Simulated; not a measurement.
## Br on W(110): change of the work function

How does Br on the longbridge site change the work function of W(110) as the layer fills?

Calculated with an electronic-structure code; plane-wave DFT, LDA, built-in PAW.

**1. The structure**

The cell holds 4 atoms: 4 W. Its edges and angles: a = 2.737 Å, b = 2.737 Å, c = 24.703 Å, α = 90.0°, β = 90.0°, γ = 70.5°. Vacuum lies along c.

**2. The clean slab**

The bare slab comes first, as the zero from which every change is counted. The two lowest layers are held at bulk places and the upper ones relax. The dipole correction removes the false field that a one-sided slab makes across the periodic vacuum, so each face gets a flat vacuum level of its own.

input.yaml reads:

```yaml
crystal:
  lattice:
    - [2.2344574285, -1.58, 0.0]
    - [2.2344574285, 1.58, 0.0]
    - [0.0, 0.0, 24.7033722856]
  atoms:
    - { symbol: W, position: [0.0, 0.0, 0.3643227287] }
    - { symbol: W, position: [0.5, 0.5, 0.4547742429] }
    - { symbol: W, position: [0.0, 0.0, 0.5452257571] }
    - { symbol: W, position: [0.5, 0.5, 0.6356772713] }
kpoints:
  mp_grid: { grid: [12, 12, 1] }
hamiltonian:
  xc: lda
scf:
  occupations: { method: fermi_dirac, width: 0.1 }
  convergence: { dr2_threshold: 1.0e-08 }
efield:
  axis: 3
  dipole_correction: true
  ramp_position: 0.97
  ramp_width: 0.06
relax:
  f_tol: 0.02
  max_steps: 60
  constraints: [{ sites: [0, 1] }]
output:
  write_potential: true
  write_density: true
  volumetric_format: npy
```

Run with:

```console
> dft run input.yaml --threads 4 --pin off --max-ram 12288MiB --backend cpu --events-out ev --progress --plain --runs-dir out
```

Numbers of over 12 decimals in the logs are rounded to 6 here.

The program printed:

```text
Engine: dft, aarch64-unknown-linux-gnu
Pseudopotentials: kind: paw
Pseudopotential: W, paw, valence charge 14, recommended cutoff 420 eV (normal), W.paw
Functional definition: SPW92
  exchange = slater_x
  correlation = pw_c
Crystal: 4 atoms, lattice volume = 174.428 Å³
Basis set: ecut = 420 eV, 3461 PW (Γ)
Bands: 34, of which v1, the nominal top of the filled ones, is band 28 counted from 1 (27 counted from 0)
Symmetry: 4 space group operations
k-points: 43 of 144
Non-local potential: W, projectors of the file, l = 0: 3, l = 1: 2, l = 2: 2, l = 3: 1
PAW form: soft (Blöchl's): semilocal exchange-correlation on the pseudo side does not see the compensation charge
PAW frozen core: W, regenerated for the run's functional, and the local potential with it (the file was generated under x = pbe(κ = 0.804, μ = 0.219515), c = pbe(β = 0.066725))
PAW one-centre angular grid: W, 590 points (default); XC on 64 Gauss nodes
Initial density: superposition of atomic densities (neutral atoms: chi_scale 0, normalization atom), corrected by the library's trained network
Initial wavefunctions: pseudopotential atomic-orbital guess
Functional: x = slater, c = lda
SCF iter   1: F=—  HF=-40516.193815 eV  |F-HF|=—  |Δ(HF+E_count)|=         —  Δρ=1.05e-2  dr2=2.31e0  ethr=1.77e-3  p=0.000 e·Å  D=4.83e-14 V/Å  ΔV_dip=-0.00 eV  dr2_dipole=6.70e-7  V_vac-E_F(+/−)=5.42/5.42 eV  ⟨swp⟩=8.3  Hψ=15936  notcnv=0  defer=17
efield: sawtooth ramp at fractional position 0.9700 (set: `efield.ramp_position`, or a place that a band, a saddle search or an elastic batch's reference lends), width 0.0600; the density the first Hamiltonian is built on has a dipole p = 0.000 e·Å; the dipole correction subtracts the counter field D = 4.83e-14 V/Å, which shifts the + side's vacuum level by -0.00 eV against the − side's; the planar-averaged density in the ramp window peaks in size at 1.1e-5 e/Å³
automatic band count: the SCF goes on with 40 bands, as 34 were too few: the levels above may hold too much charge
preconditioner: auto → LDOS  [metal: Δε(μ)=0.026 eV  Ē_g=6.046 eV  σ=0.100 eV  W_gap=0.06  n_scr=16 (ndim 8)  ℏωp=13.8 eV  f_vac=0.562  D(μ)=3.16/eV (n_scr^D=14)  β→1.0]
SCF iter   2: F=—  HF=-40516.092823 eV  |F-HF|=—  |Δ(HF+E_count)|=   1.01e-1  Δρ=3.92e-3  dr2=1.64e-1  ethr=1.77e-3  p=-0.000 e·Å  D=-1.52e-5 V/Å  ΔV_dip=0.00 eV  dr2_dipole=5.21e-7  V_vac-E_F(+/−)=5.20/5.20 eV  ⟨swp⟩=2.0  Hψ=2436  notcnv=0  defer=41
SCF iter   3: F=—  HF=-40516.082754 eV  |F-HF|=—  |Δ(HF+E_count)|=   1.01e-2  Δρ=7.49e-4  dr2=4.27e-3  ethr=2.92e-4  p=-0.000 e·Å  D=-6.25e-6 V/Å  ΔV_dip=0.00 eV  dr2_dipole=5.62e-8  V_vac-E_F(+/−)=5.19/5.19 eV  ⟨swp⟩=1.9  Hψ=2019  notcnv=0  defer=43
SCF iter   4: F=—  HF=-40516.082374 eV  |F-HF|=—  |Δ(HF+E_count)|=   3.79e-4  Δρ=2.53e-4  dr2=3.55e-4  ethr=7.62e-6  p=-0.000 e·Å  D=-2.08e-6 V/Å  ΔV_dip=0.00 eV  dr2_dipole=1.74e-9  V_vac-E_F(+/−)=5.18/5.18 eV  ⟨swp⟩=2.1  Hψ=2190  notcnv=0  defer=43
SCF iter   5: F=—  HF=-40516.082326 eV  |F-HF|=—  |Δ(HF+E_count)|=   4.81e-5  Δρ=9.12e-5  dr2=2.29e-5  ethr=6.33e-7  p=-0.000 e·Å  D=-1.21e-6 V/Å  ΔV_dip=0.00 eV  dr2_dipole=8.88e-11  V_vac-E_F(+/−)=5.17/5.17 eV  ⟨swp⟩=3.0  Hψ=2768  notcnv=0  defer=43
SCF iter   6: F=—  HF=-40516.082330 eV  |F-HF|=—  |Δ(HF+E_count)|=   4.03e-6  Δρ=2.04e-5  dr2=1.78e-6  ethr=4.09e-8  p=-0.000 e·Å  D=-5.15e-7 V/Å  ΔV_dip=0.00 eV  dr2_dipole=1.27e-13  V_vac-E_F(+/−)=5.17/5.17 eV  ⟨swp⟩=2.6  Hψ=2506  notcnv=0  defer=43
SCF iter   7: F=—  HF=-40516.082398 eV  |F-HF|=—  |Δ(HF+E_count)|=   6.80e-5  Δρ=5.87e-6  dr2=9.63e-8  ethr=3.17e-9  p=-0.000 e·Å  D=-1.58e-7 V/Å  ΔV_dip=0.00 eV  dr2_dipole=2.74e-12  V_vac-E_F(+/−)=5.17/5.17 eV  ⟨swp⟩=2.5  Hψ=2507  notcnv=0  defer=41
SCF iter   8: F=—  HF=-40516.082398 eV  |F-HF|=—  |Δ(HF+E_count)|=   8.35e-8  Δρ=1.84e-6  dr2=1.16e-8  ethr=1.79e-11  p=-0.000 e·Å  D=-6.63e-8 V/Å  ΔV_dip=0.00 eV  dr2_dipole=6.89e-14  V_vac-E_F(+/−)=5.17/5.17 eV  ⟨swp⟩=12.1  Hψ=12401  notcnv=0
SCF iter   9: F=-40516.082398 eV  HF=-40516.082398 eV  |F-HF|=6.77e-10  |Δ(HF+E_count)|=  8.88e-10  Δρ=5.43e-7  dr2=6.02e-10  ethr=1.79e-11  p=-0.000 e·Å  D=-1.40e-8 V/Å  ΔV_dip=0.00 eV  dr2_dipole=4.56e-14  V_vac-E_F(+/−)=5.17/5.17 eV  ⟨swp⟩=10.7  Hψ=10722  notcnv=0
SCF 1 converged in 9 iterations: F = -40516.082398 eV  dr2 = 6.02e-10
  greatest PAW one-centre occupation: 1.000 electrons in one spin orbital (limit 2), on the W atom at site 0 (counted from 0), in its partial waves of l = 0
relax step   1: F+E_penalty+E_count = -40516.08239838 eV  Δ(F+E_penalty+E_count) = +0.000e0 eV  max|allowed force component| = 1.001e0 eV/Å  Δτ_max = 0.0000 Å  (9 SCF iters, accepted)
Bands: 40, of which v1, the nominal top of the filled ones, is band 28 counted from 1 (27 counted from 0)
Initial density: handed on by an earlier stage of this run
Initial wavefunctions: those handed on with the density
iter 1 solved again at ethr=1.33e-3 eV; its pass at ethr=3.10e-3 eV (dr2=7.46e-1 eV) is discarded
SCF iter   1: F=—  HF=-40516.188572 eV  |F-HF|=—  |Δ(HF+E_count)|=         —  Δρ=1.12e-2  dr2=7.74e-1  ethr=1.33e-3  p=0.000 e·Å  D=5.20e-7 V/Å  ΔV_dip=-0.00 eV  dr2_dipole=1.81e-2  V_vac-E_F(+/−)=5.18/5.18 eV  ⟨swp⟩=1.8  Hψ=7367  notcnv=0  defer=33
efield: sawtooth ramp at fractional position 0.9700 (set: `efield.ramp_position`, or a place that a band, a saddle search or an elastic batch's reference lends), width 0.0600; the density the first Hamiltonian is built on has a dipole p = 0.000 e·Å; the dipole correction subtracts the counter field D = 5.20e-7 V/Å, which shifts the + side's vacuum level by -0.00 eV against the − side's; the planar-averaged density in the ramp window peaks in size at 2.8e-6 e/Å³
preconditioner: auto → LDOS  [metal: Δε(μ)=0.006 eV  Ē_g=6.222 eV  σ=0.100 eV  W_gap=0.01  n_scr=16 (ndim 8)  ℏωp=13.8 eV  f_vac=0.570  D(μ)=3.08/eV (n_scr^D=14)  β→1.0]
SCF iter   2: F=—  HF=-40516.154134 eV  |F-HF|=—  |Δ(HF+E_count)|=   3.44e-2  Δρ=7.31e-3  dr2=4.38e-1  ethr=1.33e-3  p=0.014 e·Å  D=1.45e-2 V/Å  ΔV_dip=-0.36 eV  dr2_dipole=9.59e-3  V_vac-E_F(+/−)=4.84/5.20 eV  ⟨swp⟩=3.4  Hψ=3353  notcnv=0  defer=33
SCF iter   3: F=—  HF=-40516.092069 eV  |F-HF|=—  |Δ(HF+E_count)|=   6.21e-2  Δρ=1.78e-3  dr2=1.79e-2  ethr=7.82e-4  p=0.009 e·Å  D=9.37e-3 V/Å  ΔV_dip=-0.23 eV  dr2_dipole=5.98e-4  V_vac-E_F(+/−)=4.97/5.21 eV  ⟨swp⟩=2.3  Hψ=3006  notcnv=0  defer=50
[...]
SCF iter   7: F=—  HF=-40516.144009 eV  |F-HF|=—  |Δ(HF+E_count)|=   1.78e-7  Δρ=7.44e-6  dr2=4.39e-7  ethr=5.38e-9  p=0.006 e·Å  D=6.36e-3 V/Å  ΔV_dip=-0.16 eV  dr2_dipole=3.99e-9  V_vac-E_F(+/−)=5.03/5.19 eV  ⟨swp⟩=2.2  Hψ=2198  notcnv=0  defer=49
SCF iter   8: F=—  HF=-40516.144009 eV  |F-HF|=—  |Δ(HF+E_count)|=   1.06e-9  Δρ=2.23e-6  dr2=2.29e-8  ethr=7.84e-10  p=0.006 e·Å  D=6.31e-3 V/Å  ΔV_dip=-0.16 eV  dr2_dipole=4.57e-11  V_vac-E_F(+/−)=5.03/5.19 eV  ⟨swp⟩=2.3  Hψ=2354  notcnv=0  defer=49
SCF iter   9: F=-40516.144009 eV  HF=-40516.144009 eV  |F-HF|=1.76e-9  |Δ(HF+E_count)|=  1.89e-10  Δρ=7.88e-7  dr2=2.83e-9  ethr=1.79e-11  p=0.006 e·Å  D=6.30e-3 V/Å  ΔV_dip=-0.16 eV  dr2_dipole=5.65e-12  V_vac-E_F(+/−)=5.03/5.19 eV  ⟨swp⟩=11.6  Hψ=11503  notcnv=0
SCF 3 converged in 9 iterations: F = -40516.144009 eV  dr2 = 2.83e-9
relax step   3: F+E_penalty+E_count = -40516.14400850 eV  Δ(F+E_penalty+E_count) = -5.579e-2 eV  max|allowed force component| = 1.803e-1 eV/Å  Δτ_max = 0.0655 Å  (9 SCF iters, accepted)
[...]
relax step   4: F+E_penalty+E_count = -40516.14251842 eV  Δ(F+E_penalty+E_count) = +1.490e-3 eV  max|allowed force component| = 1.622e-1 eV/Å  Δτ_max = 0.0725 Å  (8 SCF iters, rejected (line search))
SCF iter   1: F=—  HF=-40516.151675 eV  |F-HF|=—  |Δ(HF+E_count)|=         —  Δρ=2.95e-3  dr2=1.00e-1  ethr=1.54e-3  p=0.005 e·Å  D=5.26e-3 V/Å  ΔV_dip=-0.13 eV  dr2_dipole=2.57e-2  V_vac-E_F(+/−)=5.05/5.18 eV  ⟨swp⟩=3.4  Hψ=3347  notcnv=0  defer=50
efield: sawtooth ramp at fractional position 0.9700 (set: `efield.ramp_position`, or a place that a band, a saddle search or an elastic batch's reference lends), width 0.0600; the density the first Hamiltonian is built on has a dipole p = 0.005 e·Å; the dipole correction subtracts the counter field D = 5.26e-3 V/Å, which shifts the + side's vacuum level by -0.13 eV against the − side's; the planar-averaged density in the ramp window peaks in size at 3.5e-6 e/Å³
preconditioner: auto → LDOS  [metal: Δε(μ)=0.031 eV  Ē_g=6.144 eV  σ=0.100 eV  W_gap=0.08  n_scr=16 (ndim 8)  ℏωp=13.8 eV  f_vac=0.567  D(μ)=3.07/eV (n_scr^D=14)  β→1.0]
SCF iter   2: F=—  HF=-40516.148061 eV  |F-HF|=—  |Δ(HF+E_count)|=   3.61e-3  Δρ=8.92e-4  dr2=7.11e-3  ethr=1.79e-4  p=0.007 e·Å  D=7.15e-3 V/Å  ΔV_dip=-0.18 eV  dr2_dipole=2.02e-4  V_vac-E_F(+/−)=5.02/5.20 eV  ⟨swp⟩=1.9  Hψ=2272  notcnv=0  defer=50
SCF iter   3: F=—  HF=-40516.147227 eV  |F-HF|=—  |Δ(HF+E_count)|=   8.34e-4  Δρ=3.72e-4  dr2=1.29e-3  ethr=1.27e-5  p=0.006 e·Å  D=6.04e-3 V/Å  ΔV_dip=-0.15 eV  dr2_dipole=6.79e-6  V_vac-E_F(+/−)=5.04/5.18 eV  ⟨swp⟩=2.1  Hψ=2335  notcnv=0  defer=50
SCF iter   4: F=—  HF=-40516.147069 eV  |F-HF|=—  |Δ(HF+E_count)|=   1.58e-4  Δρ=7.19e-5  dr2=2.19e-5  ethr=2.31e-6  p=0.006 e·Å  D=6.05e-3 V/Å  ΔV_dip=-0.15 eV  dr2_dipole=2.85e-6  V_vac-E_F(+/−)=5.04/5.19 eV  ⟨swp⟩=2.2  Hψ=2356  notcnv=0  defer=50
SCF iter   5: F=—  HF=-40516.147067 eV  |F-HF|=—  |Δ(HF+E_count)|=   2.22e-6  Δρ=3.53e-5  dr2=5.28e-6  ethr=3.92e-8  p=0.006 e·Å  D=5.85e-3 V/Å  ΔV_dip=-0.14 eV  dr2_dipole=4.97e-7  V_vac-E_F(+/−)=5.04/5.19 eV  ⟨swp⟩=3.0  Hψ=3225  notcnv=0  defer=50
SCF iter   6: F=—  HF=-40516.147137 eV  |F-HF|=—  |Δ(HF+E_count)|=   7.02e-5  Δρ=1.77e-5  dr2=1.54e-6  ethr=9.43e-9  p=0.006 e·Å  D=5.72e-3 V/Å  ΔV_dip=-0.14 eV  dr2_dipole=8.42e-9  V_vac-E_F(+/−)=5.04/5.18 eV  ⟨swp⟩=2.1  Hψ=2102  notcnv=0  defer=50
SCF iter   7: F=—  HF=-40516.147137 eV  |F-HF|=—  |Δ(HF+E_count)|=   4.12e-8  Δρ=4.88e-6  dr2=1.61e-7  ethr=2.76e-9  p=0.005 e·Å  D=5.63e-3 V/Å  ΔV_dip=-0.14 eV  dr2_dipole=6.97e-9  V_vac-E_F(+/−)=5.05/5.18 eV  ⟨swp⟩=2.2  Hψ=2191  notcnv=0  defer=50
SCF iter   8: F=—  HF=-40516.147137 eV  |F-HF|=—  |Δ(HF+E_count)|=   6.64e-9  Δρ=1.52e-6  dr2=1.23e-8  ethr=2.88e-10  p=0.005 e·Å  D=5.60e-3 V/Å  ΔV_dip=-0.14 eV  dr2_dipole=1.49e-11  V_vac-E_F(+/−)=5.05/5.18 eV  ⟨swp⟩=2.7  Hψ=2950  notcnv=0  defer=50
SCF iter   9: F=-40516.147137 eV  HF=-40516.147137 eV  |F-HF|=5.09e-10  |Δ(HF+E_count)|=   1.03e-9  Δρ=3.89e-7  dr2=9.42e-10  ethr=1.79e-11  p=0.005 e·Å  D=5.59e-3 V/Å  ΔV_dip=-0.14 eV  dr2_dipole=4.18e-11  V_vac-E_F(+/−)=5.05/5.18 eV  ⟨swp⟩=11.1  Hψ=11108  notcnv=0
SCF 5 converged in 9 iterations: F = -40516.147137 eV  dr2 = 9.42e-10
relax step   5: F+E_penalty+E_count = -40516.14713718 eV  Δ(F+E_penalty+E_count) = -3.129e-3 eV  max|allowed force component| = 7.041e-3 eV/Å  Δτ_max = 0.0334 Å  (9 SCF iters, accepted)
NSCF: frozen V_eff on 43 k-points
the band table was solved once a step of the walk had ended and its energy, with any forces and stress, was formed, with the checks that follow a solve (9233 applications of the Hamiltonian). They found nothing against the state; the energy, forces and stress were not computed again (output.eigenvalues in the input reference)
WARN: The output density's exchange-correlation potential varies sharply where the density is thin. Do not read a vacuum level from v_tot or v_xc, or from such a field of the output density. On a cell that repeats whose density bears no net charge and no dipole along the vacuum's axis use v_es (v_loc + v_h of the components); under efield.dipole_correction with no amplitude use v_es + v_field, which holds any externa [...]
SCF converged after 9 iterations
Free energy (F): -40516.147137 eV
Harris-Foulkes:  -40516.147137 eV  (|F-HF|=5.09e-10)
Internal energy: -40516.048090 eV  (E = F + TS)
E sigma→0 (E₀):  -40516.097614 eV
Entropy (-TS):   -0.099047 eV (-24.762 meV/atom)
Fermi energy:    4.912045 eV
Dipole field:    D = 0.005583 V/Å  (p = 0.005381 e·Å, saw-weighted, corrected)
Work function:   Φ+ = 5.0463 eV   Φ− = 5.1842 eV
Levels:          The Fermi level and band energies are counted from a zero that moves with the ramp; work functions are not
--- Per-component energies (eV) ---
  E_band       = -1307.765415
  E_kinetic    = 1796.699060
  E_local      = -72723.445476  (includes V_loc(G=0)·N_el)
  E_nonlocal   = 28.414685
  E_hartree    = 35530.954172
  E_xc         = -1056.140369
  E_vxc        = -950.624391  (∫ρ·V_xc dr)
  E_paw        = -33238.756591  (= ΣΔE_a)
  E_vpaw       = -520.738151  (= ΣTr[D̂ρ^β])
  E_aug_tail   = -0.000248  (compensation charges beyond the density's cutoff)
  E_efield     = 0.000015  (sawtooth field / dipole correction)
  E_vefield    = 0.013829  (∫n·V_field dr)
  E_ewald      = 29145.094050
  E_core_change = 1.132612  (= ΣΔE_core)
  E_smearing   = -0.099047  (= −TS)
  E_closure    = 0.000000  (closes the sum)
  Σ components = -40516.147137   (vs F -40516.147137, Δ=0.00e0)
--- Forces (eV/Å), atoms counted from 1 ---
  atom   1  W      0.00000000     0.00000000     0.92403151
  atom   2  W      0.00000000    -0.00000000    -0.93133923
  atom   3  W      0.00000000     0.00000000     0.00704149
  atom   4  W      0.00000000     0.00000000     0.00019889
  max |Σ_I F_I| component: 6.73e-5 eV/Å
--- Band table (eV; the first three rows and the last of 43) ---
  k-point 0: bands = [... 24 lower, 3.4542, 3.5553, 3.7209, 3.9424, 4.5793, 5.6478, 5.7185, 6.5440, ... 8 higher]
  k-point 1: bands = [... 24 lower, 3.2124, 3.5006, 3.8461, 4.1644, 4.3972, 5.2362, 5.8961, 6.3437, ... 8 higher]
  k-point 2: bands = [... 24 lower, 3.0436, 3.2316, 3.6803, 4.2001, 4.6654, 4.8966, 6.1920, 6.2951, ... 8 higher]
  k-point 42: bands = [... 24 lower, 3.4380, 5.4179, 5.6244, 6.0396, 6.0586, 6.7122, 7.0399, 8.6104, ... 8 higher]
--- Relaxed structure (5 steps of the walk, 4 accepted, 0 SCFs on fresh bases) ---
  F+E_penalty+E_count = -40516.14713718 eV   max|allowed force component| = 7.041e-3 eV/Å
  atoms:
    - { symbol: W, position: [0.0, 0.0, 0.3643227287] }
    - { symbol: W, position: [0.5, 0.5, 0.4547742429] }
    - { symbol: W, position: [5.680201472423138e-19, -5.680201472423138e-19, 0.543917] }
    - { symbol: W, position: [0.5, 0.5, 0.629839] }
```

Wall time 33 s (4 threads of Arm Neoverse V1, shared host); peak memory 0.57 GiB; 2.1 min of CPU time.

The steps of the relaxation:

| step | energy less that of the first step (eV) | largest force component (eV/Å) |
| --- | --- | --- |
| 1 | 0.0000 | 1.0008 |
| 2 | -0.0058 | 1.3923 |
| 3 | -0.0616 | 0.1803 |
| 4 | -0.0601 | 0.1622 |
| 5 | -0.0647 | 0.0070 |

Relaxation step 4 was tried and not accepted.

The run keeps the 4 symmetry operations that it works with, so distortions that break them were not tested.

The atoms that moved most (Å):

| atom | dx | dy | dz | length |
| --- | --- | --- | --- | --- |
| W4 | 0.000 | 0.000 | -0.144 | 0.144 |
| W3 | 0.000 | 0.000 | -0.032 | 0.032 |

Final coordinates:

```cif
data_structure
_symmetry_space_group_name_H-M 'P 1'
_symmetry_Int_Tables_number 1
_cell_length_a 2.7366
_cell_length_b 2.7366
_cell_length_c 24.7034
_cell_angle_alpha 90.000
_cell_angle_beta 90.000
_cell_angle_gamma 70.529
_cell_volume 174.43
loop_
_atom_site_label
_atom_site_type_symbol
_atom_site_fract_x
_atom_site_fract_y
_atom_site_fract_z
_atom_site_occupancy
W1 W 0.00000 0.00000 0.36432 1
W2 W 0.50000 0.50000 0.45477 1
W3 W 0.00000 0.00000 0.54392 1
W4 W 0.50000 0.50000 0.62984 1
```

This step gave:

```
energy at zero smearing        : -40516.0976 eV
work function, upper face      : 5.046 eV
work function, lower face      : 5.184 eV
dipole along the normal        : 0.005381 e·Å
step between the vacuum levels : -0.1379 eV
```

Running mean over 2.234 Å of the planar mean; the ramp of the sawtooth is left out. Electron's electrostatic potential energy less the Fermi level against z:

z (Å), electron's electrostatic potential energy less the Fermi level (eV) and a bar from the least value:
```
      3.5        5.2 ##############################
      4.0        5.2 ##############################
      4.5        5.2 ##############################
      5.0        5.2 ##############################
      5.5        5.1 ##############################
      6.0        5.0 ##############################
      6.5        4.7 #############################
      7.0        3.6 ###########################
      7.5        0.1 ######################
      8.0       -5.5 #############
      8.5      -10.3 #####
      9.0      -12.0 ###
      9.5      -12.2 ##
     10.0      -12.3 ##
     10.5      -12.4 ##
     11.0      -12.5 ##
     11.5      -12.7 #
     12.0      -12.9 #
     12.5      -12.9 #
     13.0      -12.8 #
     13.5      -12.8 #
     14.0      -13.3 
     14.5      -13.6 
     15.0      -13.1 #
     15.5      -12.3 ##
     16.0      -10.7 #####
     16.5       -6.3 ############
     17.0       -0.5 #####################
     17.5        3.2 ###########################
     18.0        4.5 #############################
     18.5        4.9 ##############################
     19.0        5.0 ##############################
     19.5        5.0 ##############################
     20.0        5.0 ##############################
     20.5        5.0 ##############################
     21.0        5.0 ##############################
     21.5        5.0 ##############################
```

The relaxation took 5 steps and lowered the energy by 0.065 eV; the largest force on the free atoms ends at 0.0070 eV/Å.

The work function of the upper face is 5.05 eV.

(Part 1 of 5 ends here.)

[Logs are printed without paths, hosts, clocks, repeated set-up lines and the standing remarks that a program may print on its own settings, such as how far it seeks lower states.]

[Hosts, paths, dates, database ids (printed as entryN), source tags and the programs' standing remarks are cut or masked in the printed files.]

[Maps of the electrostatic potential energy from the program leave out the sawtooth potential of an applied field or a dipole correction, so their vacuum need not be flat; planar profiles and work functions include it.]
